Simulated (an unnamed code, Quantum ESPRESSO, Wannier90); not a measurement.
# straight Sc chain, spacing 3.02 Å: Wannier functions and conductance, part 2 of 5

How many channels does the wire offer, and does a small Wannier basis get them right? The wire: straight Sc chain, spacing 3.02 Å.

Quantum ESPRESSO 7.5 and Wannier90 3.1.0; plane-wave DFT, PBEsol, GBRV ultrasoft pseudopotentials; cross-check by the unnamed code with PAW datasets.

So far. Step 2 (Self-consistent run): The run needed 11 iterations to bring the estimated error under 1e-07 Ry.

### 4. Neighbour list from wannier90 -pp

Level of this step: maximally localised Wannier functions and ballistic conductance; plane-wave DFT, PBEsol, GBRV ultrasoft pseudopotentials (Wannier90).

The .win file sets projections and windows: states in the frozen window are kept exactly, the outer window gives room to disentangle.

Input file wan.win:

```
num_wann = 9
num_bands = 20
num_iter = 200
num_print_cycles = 20
conv_tol = 1e-8
conv_window = 5
guiding_centres = true
dis_num_iter = 1500
dis_conv_tol = 1e-8
dis_win_min = -12.1016
dis_win_max = 7.8984
dis_froz_max = 0.3984
search_shells = 120
fermi_energy = -1.1016

transport = true
transport_mode = bulk
one_dim_axis = z
dist_cutoff = 18.04
dist_cutoff_mode = one_dim
tran_win_min = -4.0
tran_win_max = 2.0
tran_energy_step = 0.02

bands_plot = true
bands_num_points = 96
begin kpoint_path
G 0.0 0.0 0.0 Z 0.0 0.0 0.5
end kpoint_path

begin projections
Sc:s;p;d
end projections

begin unit_cell_cart
ang
  8.0000000000 0.0000000000 0.0000000000
  0.0000000000 8.0000000000 0.0000000000
  0.0000000000 0.0000000000 3.0240000000
end unit_cell_cart

begin atoms_frac
  Sc 0.0000000000 0.0000000000 0.0000000000
end atoms_frac

mp_grid = 1 1 12
begin kpoints
  0.0 0.0 0.0000000000
  0.0 0.0 0.0833333333
  0.0 0.0 0.1666666667
  0.0 0.0 0.2500000000
  0.0 0.0 0.3333333333
  0.0 0.0 0.4166666667
  0.0 0.0 0.5000000000
  0.0 0.0 0.5833333333
  0.0 0.0 0.6666666667
  0.0 0.0 0.7500000000
  0.0 0.0 0.8333333333
  0.0 0.0 0.9166666667
end kpoints
```

Started as:

```sh
OMP_NUM_THREADS=1 wannier90.x -pp wan > wan.pp.log
```

The program printed:

```text
+---------------------------------------------------+
             |                                                   |
             |                   WANNIER90                       |
             |                                                   |
             +---------------------------------------------------+
             |                                                   |
             |        Welcome to the Maximally-Localized         |
             |        Generalized Wannier Functions code         |
             |                             |
             |                                                   |
             |                                                   |
             |  Wannier90 Developer Group:                       |
             |    Giovanni Pizzi    (EPFL)                       |
             |    Valerio Vitale    (Cambridge)                  |
             |    David Vanderbilt  (Rutgers University)         |
             |    Nicola Marzari    (EPFL)                       |
             |    Ivo Souza         (Universidad del Pais Vasco) |
             |    Arash A. Mostofi  (Imperial College London)    |
             |    Jonathan R. Yates (University of Oxford)       |
             |                                                   |
             |  For the full list of Wannier90 3.x authors,      |
             |  please check the code documentation and the      |
             |  README on the GitHub page of the code            |
             |                                                   |
             |                                                   |
             |  Please cite                                      |
             |                                                   |
             |  [ref] "Wannier90 as a community code:            |
             |        new features and applications",            |
             |        G. Pizzi et al., J. Phys. Cond. Matt. 32,  |
             |        165902 (2020).                             |
             |            |
             |                                                   |
             |  in any publications arising from the use of      |
             |  this code. For the method please cite            |
             |                                                   |
             |  [ref] "Maximally Localized Generalised Wannier   |
             |         Functions for Composite Energy Bands"     |
             |         N. Marzari and D. Vanderbilt              |
             |         Phys. Rev. B 56 12847 (1997)              |
             |                                                   |
             |  [ref] "Maximally Localized Wannier Functions     |
             |         for Entangled Energy Bands"               |
             |         I. Souza, N. Marzari and D. Vanderbilt    |
             |         Phys. Rev. B 65 035109 (2001)             |
             |                                                   |
             |                                                   |
             | Copyright (c) 1996-2020                           |
             |        The Wannier90 Developer Group and          |
             |        individual contributors                    |
             |                                                   |
             |      Release: 3.1.0        5th March    2020      |
             |                                                   |
             | This program is free software; you can            |
             | redistribute it and/or modify it under the terms  |
             | of the GNU General Public License as published by |
             | the Free Software Foundation; either version 2 of |
             | the License, or (at your option) any later version|
             |                                                   |
             | This program is distributed in the hope that it   |
             | will be useful, but WITHOUT ANY WARRANTY; without |
             | even the implied warranty of MERCHANTABILITY or   |
             | FITNESS FOR A PARTICULAR PURPOSE. See the GNU     |
             | General Public License for more details.          |
             |                                                   |
             | You should have received a copy of the GNU General|
             | Public License along with this program; if not,   |
             | write to the Free Software Foundation, Inc.,      |
             | 675 Mass Ave, Cambridge, MA 02139, USA.           |
             |                                                   |
             +---------------------------------------------------+
[date or host left out]
             +---------------------------------------------------+

 ******************************************************************************
 * -> Using CODATA 2006 constant values                                       *
 *    (                      *
 * -> Using Bohr value from CODATA                                            *
 ******************************************************************************

 Running in serial (with parallel executable)

                                    ------
                                    SYSTEM
                                    ------

                              Lattice Vectors (Ang)
                    a_1     8.000000   0.000000   0.000000
                    a_2     0.000000   8.000000   0.000000
                    a_3     0.000000   0.000000   3.024000

                   Unit Cell Volume:     193.53600  (Ang^3)

                        Reciprocal-Space Vectors (Ang^-1)
                    b_1     0.785398   0.000000   0.000000
                    b_2     0.000000   0.785398   0.000000
                    b_3     0.000000   0.000000   2.077773

 *----------------------------------------------------------------------------*
 |   Site       Fractional Coordinate          Cartesian Coordinate (Ang)     |
 +----------------------------------------------------------------------------+
 | Sc   1   0.00000   0.00000   0.00000   |    0.00000   0.00000   0.00000    |
 *----------------------------------------------------------------------------*
                                ------------
                                K-POINT GRID
                                ------------

             Grid size =  1 x  1 x 12      Total points =   12

 *---------------------------------- MAIN ------------------------------------*
 |  Number of Wannier Functions               :                 9             |
 |  Number of Objective Wannier Functions     :                 9             |
[...]
|  Write on-site energies <0n|H|0n> to file  :                 F             |
 |  Use guiding centre to control phases      :                 T             |
 |  Use phases for initial projections        :                 F             |
 |  Iterations before starting guiding centres:                 0             |
 |  Iterations between using guiding centres  :                 1             |
 *----------------------------------------------------------------------------*
 *------------------------------- DISENTANGLE --------------------------------*
 |  Using band disentanglement                :                 T             |
 |  Total number of iterations                :              1500             |
 |  Mixing ratio                              :             0.500             |
 |  Convergence tolerence                     :         1.000E-08             |
 |  Convergence window                        :                 3             |
 *----------------------------------------------------------------------------*
 *-------------------------------- PLOTTING ----------------------------------*
 |  Plotting interpolated bandstructure       :                 T             |
 |   Number of K-path sections                :                 1             |
 |   Divisions along first K-path section     :                96             |
 |   Output format                            :           gnuplot             |
 |   Output mode                              :               s-k             |
 *----------------------------------------------------------------------------*
 |   K-space path sections:                                                   |
 |    From: G       0.000  0.000  0.000     To: Z       0.000  0.000  0.500   |
 *----------------------------------------------------------------------------*
 *------------------------------- TRANSPORT ----------------------------------*
 |  Transport mode                            :              bulk             |
 |   Hamiltonian from external files          :                 F             |
 |   System extended in                       :                 z             |
 |   Centre of the unit cell to which WF are translated (fract. coords):      |
 |                                       0.000000,    0.000000,    0.000000   |
 |  Fermi energy (eV)                         :            -1.102             |
 *----------------------------------------------------------------------------*

 *---------------------------------- K-MESH ----------------------------------*
 +----------------------------------------------------------------------------+
 |                    Distance to Nearest-Neighbour Shells                    |
 |                    ------------------------------------                    |
 |          Shell             Distance (Ang^-1)          Multiplicity         |
 |          -----             -----------------          ------------         |
 |             1                   0.173148                      2            |
 |             2                   0.346295                      2            |
 |             3                   0.519443                      2            |
 |             4                   0.692591                      2            |
 |             5                   0.785398                      4            |
 |             6                   0.804258                      8            |
 |             7                   0.858354                      8            |
 |             8                   0.865739                      2            |
 |             9                   0.941632                      8            |
 |            10                   1.038886                      2            |
 |            11                   1.047154                      8            |
 |            12                   1.110721                      4            |
 |            13                   1.124136                      8            |
 |            14                   1.163452                      8            |
 |            15                   1.168911                      8            |
 |            16                   1.212034                      2            |
[...]
|           113                   2.915259                     16            |
 |           114                   2.923981                      8            |
 |           115                   2.926158                      8            |
 |           116                   2.932046                     16            |
 |           117                   2.943512                      2            |
 |           118                   2.961175                     16            |
 |           119                   2.984731                      8            |
 |           120                   2.993386                     16            |
 +----------------------------------------------------------------------------+
 | The b-vectors are chosen automatically                                     |
 | The following shells are used:   1,  5                                     |
 +----------------------------------------------------------------------------+
 |                        Shell   # Nearest-Neighbours                        |
 |                        -----   --------------------                        |
 |                          1               2                                 |
 |                          5               4                                 |
 +----------------------------------------------------------------------------+
 | Completeness relation is fully satisfied [Eq. (B1), PRB 56, 12847 (1997)]  |
 +----------------------------------------------------------------------------+
 |                  b_k Vectors (Ang^-1) and Weights (Ang^2)                  |
 |                  ----------------------------------------                  |
 |            No.         b_k(x)      b_k(y)      b_k(z)        w_b           |
 |            ---        --------------------------------     --------        |
 |             1         0.000000    0.000000    0.173148    16.677707        |
 |             2         0.000000    0.000000   -0.173148    16.677707        |
 |             3         0.785398    0.000000    0.000000     0.810569        |
 |             4         0.000000    0.785398    0.000000     0.810569        |
 |             5         0.000000   -0.785398    0.000000     0.810569        |
 |             6        -0.785398    0.000000    0.000000     0.810569        |
 +----------------------------------------------------------------------------+
 |                           b_k Directions (Ang^-1)                          |
 |                           -----------------------                          |
 |            No.           x           y           z                         |
 |            ---        --------------------------------                     |
 |             1         0.000000    0.000000    0.173148                     |
 |             2         0.785398    0.000000    0.000000                     |
 |             3         0.000000    0.785398    0.000000                     |
 +----------------------------------------------------------------------------+

 *============================================================================*

 Starting a new Wannier90 calculation ...

 Exiting... wan.nnkp written.
```

### 5. Overlaps and projections

pw2wannier90.x computes the overlaps between neighbouring k-points and the projections.

Input file wan.p2w.in:

```
&inputpp
  prefix = 'nscf'
  outdir = './out'
  seedname = 'wan'
  write_mmn = .true.
  write_amn = .true.
  write_unk = .false.
/
```

Started as:

```sh
OMP_NUM_THREADS=1 mpirun -n 2 pw2wannier90.x -in wan.p2w.in > wan.p2w.out
```

The program printed:

```text
[banner, memory and clock lines left out]
Program PW2WANNIER v.7.5 starts

          URL

     Reading nscf_save data

     ./out/nscf.save/

     IMPORTANT: XC functional enforced from input :
     Exchange-correlation= PBESOL
                           (   1   4  10   8   0   0   0)
     Any further DFT definition will be discarded
     Please, verify this is what you really want

     negative rho (up, down):  7.777E-06 0.000E+00
     Reading collected, re-writing distributed wavefunctions

      Spin CASE ( default = unpolarized )

  Wannier mode is: standalone

  -----------------
  *** Reading nnkp
  -----------------

  Checking info from wannier.nnkp file

  - Real lattice is ok
  - Reciprocal lattice is ok
  - K-points are ok
  - Number of wannier functions is ok (  9)
  - All guiding functions are given

  Projections:
    0.000000    0.000000    0.000000  0  1  1    1.000000
    0.000000    0.000000    0.000000  1  1  1    1.000000
    0.000000    0.000000    0.000000  1  2  1    1.000000
    0.000000    0.000000    0.000000  1  3  1    1.000000
    0.000000    0.000000    0.000000  2  1  1    1.000000
    0.000000    0.000000    0.000000  2  2  1    1.000000
    0.000000    0.000000    0.000000  2  3  1    1.000000
    0.000000    0.000000    0.000000  2  4  1    1.000000
    0.000000    0.000000    0.000000  2  5  1    1.000000

  Reading data about k-point neighbours

  All neighbours are found

  Opening pp-files

  *** Compute  A projections

  Number of local k points =       12
       1       2       3       4       5       6       7       8       9      10
      11      12
  AMN calculated

  ---------------
  *** Compute  M
  ---------------

  Number of local k points =       12
       1       2       3       4       5       6       7       8       9      10
      11      12
  MMN calculated

  *** Orbital terms are not computed

  *** SHC terms are not computed

  ----------------
  *** Write bands
  ----------------

  *** Plot info is not printed

  *** Parity info is not printed

  ------------
  *** Stop pp
  ------------

     Internal routines:
```

(Continued in part 3 of 5.)

[Logs are printed without paths, hosts, clocks, repeated set-up lines and the standing remarks that a program may print on its own settings, such as how far it seeks lower states.]

[Hosts, paths, dates, database ids (printed as entryN), source tags and the programs' standing remarks are cut or masked in the printed files.]

[Maps of the electrostatic potential energy from the unnamed code leave out the sawtooth potential of an applied field or a dipole correction, so their vacuum need not be flat; planar profiles and work functions include it.]
